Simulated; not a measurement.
## What other settings do to the phonons of BeHg2 (built on the sites of a database entry of CaHg2)

Which inputs matter for the phonons of BeHg2 (built on the sites of a database entry of CaHg2), and which break the run?

Main program and level: unnamed code; DFT PBEsol, scalar-relativistic, plane waves, PAW.

This is a report of a sequence of runs, with most program output left out.

The structure was built from a prototype and need not be the compound's stable phase.

## (1) Starting point

It takes space group P6/mmm (No. 191, hexagonal). Conventional cell: a = 4.953 Å, b = 4.953 Å, c = 2.743 Å, α = 90.00°, β = 90.00°, γ = 120.00°. Nearest to Be lie 2 Be at 2.74 Å. Nearest to Hg lie 5 Hg at 2.74 to 2.86 Å. Farther neighbours are not listed.

## (2) Zone-centre response

The cell comes from relaxations at this level that are not shown. The zone centre comes first: it holds the modes that light can see, as far as symmetry allows. No field response is asked, since the mesh shows no gap.

The input, input.yaml:

```yaml
crystal:
  lattice:
    - [4.9530874352, -3.3949e-06, 0.0]
    - [-2.4765407775, 4.2895012435, 0.0]
    - [0.0, 0.0, 2.7426324271]
  atoms:
    - { symbol: Be, position: [0.0, 0.0, 0.0] }
    - { symbol: Hg, position: [0.3333333333, 0.6666666667, 0.5] }
    - { symbol: Hg, position: [0.6666666667, 0.3333333333, 0.5] }
kpoints:
  mp_grid: { grid: [12, 12, 16] }
hamiltonian:
  xc: pbesol
scf:
  occupations: { method: methfessel_paxton, width: 0.2 }
output:
  eigenvalues: true
phonons:
  method: dfpt
```

The run is started by

```bash
$ dft run input.yaml --threads 8 --pin off --max-ram 14336MiB --backend cpu --events-out ev --progress --plain --runs-dir out
```

The job ended after 26 s (8 threads of AMD EPYC 9R45, shared host; peak memory 2.5 GiB).

Numbers from this step:

```
volume per atom                                         : 19.42 Å³
gap on the k-mesh                                       : 0 eV
sum-rule residual before enforcement                    : 3.66e-5 eV/Å²
point group                                             : 6/mmm
highest optical mode at the zone centre (no LO-TO term) : 105.4 cm⁻¹
lowest optical zone-centre mode                         : -119.2 cm⁻¹
```

Patterns of degenerate modes are one choice out of their space. The modes at Γ (shares of kinetic energy by element, %) (negative means imaginary):

```tsv
mode	frequency (cm⁻¹)	symmetry	Be %	Hg %
1	-119.2	E1u	98	2
2	-119.2	E1u	98	2
3	-91.3	A2u	98	2
4	-23.6	B1g	0	100
5	0.0	acoustic	2	98
6	0.0	acoustic	2	98
7	0.0	acoustic	2	98
8	105.4	E2g	0	100
9	105.4	E2g	0	100
```

Displacements in mode 2 (-119.2 cm⁻¹), the largest set to 1:
```
Be1  0.00  1.00  0.00
Hg2  0.00 -0.02  0.00
Hg3  0.00 -0.02  0.00
```

Displacements in mode 8 (105.4 cm⁻¹), the largest set to 1:
```
Be1  0.00  0.00  0.00
Hg2  0.20 -1.00  0.00
Hg3 -0.20  1.00  0.00
```

Before it was imposed, the acoustic sum rule was missed by 3.7e-5 eV/Å². Small misses are needed for a sound result but don't prove that mesh and cutoff are converged. The lowest optical mode is imaginary, 119.2i cm⁻¹, so the energy falls along it.

## (3) Response at finite wavevector

Stability and thermal properties need the whole zone. Linear response on a 3×3×4 q mesh gives force constants as far as a supercell of that size would.

input.yaml: that of step 2 with these lines changed.

```diff
@@ -19 +19,9 @@
   method: dfpt
+  qmesh: [3, 3, 4]
+  temperatures: { t_max: 1000, t_step: 50 }
+  qpath:
+    path:
+      - [[0.0, 0.0, 0.0], [0.5, 0.0, 0.0], [0.33333333, 0.33333333, 0.0], [0.0, 0.0, 0.0], [0.0, 0.0, 0.5], [0.5, 0.0, 0.5], [0.33333333, 0.33333333, 0.5], [0.0, 0.0, 0.5]]
+      - [[0.5, 0.0, 0.5], [0.5, 0.0, 0.0]]
+      - [[0.33333333, 0.33333333, 0.5], [0.33333333, 0.33333333, 0.0]]
+    npoints: 10
```

Run time: 6.8 min. Hardware: 8 threads; peak memory 6.8 GiB; 43 min of CPU time.

This step gave:

```
sum-rule residual before enforcement                    : 2.96e-5 eV/Å²
lowest frequency on the path                            : -173.1 cm⁻¹
highest frequency on the path or at a solved wavevector : 165.8 cm⁻¹
lowest mode on the q mesh (acoustic modes at Γ apart)   : -173.1 cm⁻¹
```

Frequencies (cm⁻¹) solved at each irreducible wavevector; negative means imaginary. Frequencies by wavevector, by row:

```tsv
q in reciprocal lattice units	star	mode 1	mode 2	mode 3	mode 4	mode 5	mode 6	mode 7	mode 8	mode 9
0 0 0	1	-119.2	-119.2	-91.3	-23.6	0	0	0	105.4	105.4
0 0 0.25	2	-157	-133.9	-133.9	-26	-26	94.6	94.6	100.5	112.3
0 0 -0.5	1	-165.4	-149.6	-149.6	-45	-45	84	84	150.7	165.8
0 0.3333 0	6	-139.5	-128.7	-84.8	-35.2	-23.3	-13.6	40.2	97	111.4
0 0.3333 0.25	12	-149.5	-137.3	-109.6	-44.6	23.8	85.9	100.7	105	111.2
0 0.3333 -0.5	6	-158	-147.3	-78.1	-54.4	-16.9	78.3	87.8	153.9	162.9
0.3333 0.3333 0	2	-134	-134	-87.1	-48.4	-23.5	-23.5	77.3	77.3	113.5
0.3333 0.3333 0.25	4	-142.9	-114.9	-114.9	-53.6	63.2	63.2	105.2	108.1	108.1
0.3333 0.3333 -0.5	2	-173.1	-83.2	-83.2	-54.9	53.7	53.7	94.7	158.8	158.8
```

Symmetry leaves 9 wavevectors to solve. The lowest mode among them, the acoustic zeros apart, lies at q = (0.333, 0.333, -0.5) and is imaginary, 173.1i cm⁻¹, so the energy falls along it.

## (4) Test: the unrelaxed cell

The change under test: the unrelaxed cell. Away from rest the second derivatives are not those of a minimum. Against the base run the input also has a 2×2×2 q mesh and a cap on SCF iterations.

The input, input.yaml:

```yaml
crystal:
  lattice:
    - [4.21165, 0.0, 0.0]
    - [-2.10582, 3.6474, 0.0]
    - [0.0, 0.0, 3.0475]
  atoms:
    - { symbol: Be, position: [0.0, 0.0, 0.0] }
    - { symbol: Hg, position: [0.33333333, 0.66666667, 0.5] }
    - { symbol: Hg, position: [0.66666667, 0.33333333, 0.5] }
kpoints:
  mp_grid: { grid: [12, 12, 16] }
hamiltonian:
  xc: pbesol
scf:
  occupations: { method: methfessel_paxton, width: 0.2 }
  max_iter: 70
output:
  eigenvalues: true
phonons:
  method: dfpt
  qmesh: [2, 2, 2]
  temperatures: { t_max: 1000, t_step: 50 }
  qpath:
    path:
      - [[0.0, 0.0, 0.0], [0.5, 0.0, 0.0], [0.33333333, 0.33333333, 0.0], [0.0, 0.0, 0.0], [0.0, 0.0, 0.5], [0.5, 0.0, 0.5], [0.33333333, 0.33333333, 0.5], [0.0, 0.0, 0.5]]
      - [[0.5, 0.0, 0.5], [0.5, 0.0, 0.0]]
      - [[0.33333333, 0.33333333, 0.5], [0.33333333, 0.33333333, 0.0]]
    npoints: 10
```

Elapsed: 1.7 min, on 8 threads; peak memory 2.1 GiB.

The run finished. A setting was moved off its sound value on purpose, so it serves as a test and not as the result.

The fault put into the input: phonons at the unrelaxed input cell.

## (5) Test: symmetry off

The change under test: symmetry off. The result should not change, only the cost. Against the base run the input also has no q mesh.

The input, input.yaml:

```yaml
crystal:
  lattice:
    - [4.9530874352, -3.3949e-06, 0.0]
    - [-2.4765407775, 4.2895012435, 0.0]
    - [0.0, 0.0, 2.7426324271]
  atoms:
    - { symbol: Be, position: [0.0, 0.0, 0.0] }
    - { symbol: Hg, position: [0.3333333333, 0.6666666667, 0.5] }
    - { symbol: Hg, position: [0.6666666667, 0.3333333333, 0.5] }
  symmetry: { detect: false }
kpoints:
  mp_grid: { grid: [12, 12, 16] }
hamiltonian:
  xc: pbesol
scf:
  occupations: { method: methfessel_paxton, width: 0.2 }
output:
  eigenvalues: true
phonons:
  method: dfpt
```

Run time: 2.2 min. Hardware: 8 threads; peak memory 4.2 GiB.

Numbers from this step:

```yaml
sum_rule_residual_before_enforcement: 3.14e-5 eV/Å²
```

Patterns of degenerate modes are one choice out of their space. The modes at Γ (shares of kinetic energy by element, %) (negative means imaginary):

```tsv
mode	frequency (cm⁻¹)	symmetry	Be %	Hg %
1	-119.2	E1u	98	2
2	-119.2	E1u	98	2
3	-91.3	A2u	98	2
4	-23.6	B1g	0	100
5	0.0	acoustic	2	98
6	0.0	acoustic	2	98
7	0.0	acoustic	2	98
8	105.4	E2g	0	100
9	105.4	E2g	0	100
```

With symmetry off the modes at Γ move by less than 0.1 cm⁻¹.

## (6) Summary of results

| Item | Value |
| --- | --- |
| highest optical mode at the zone centre (no LO-TO term), base | 105 cm⁻¹ |
| lowest optical zone-centre mode, base | -119 cm⁻¹ |
| highest optical mode at the zone centre (no LO-TO term), symmetry off | 105 cm⁻¹ |
| lowest optical zone-centre mode, symmetry off | -119 cm⁻¹ |

What this shows: Of the tests that ran, the largest move (293.3 cm⁻¹) comes with the unrelaxed cell. With the unrelaxed cell the modes at Γ move by up to 293.3 cm⁻¹, and the result is not to be trusted. With symmetry off the modes at Γ move by less than 0.1 cm⁻¹. The base run itself has imaginary modes: it ran to its end, but the structure is not a minimum. With no gap, or one that is small against the smearing, the frequencies hang on the k mesh and the smearing, most of all near Kohn anomalies. Spin-orbit coupling is left out, which can matter for the heavy elements here. The starting cell was built on a prototype and not taken from a measurement, so the phase need not exist. These are harmonic frequencies at zero temperature: anharmonic shifts, linewidths and thermal expansion are left out.

[Logs are printed without paths, hosts, clocks, repeated set-up lines and the standing remarks that a program may print on its own settings, such as how far it seeks lower states.]

[Hosts, paths, dates, database ids (printed as entryN), source tags and the programs' standing remarks are cut or masked in the printed files.]
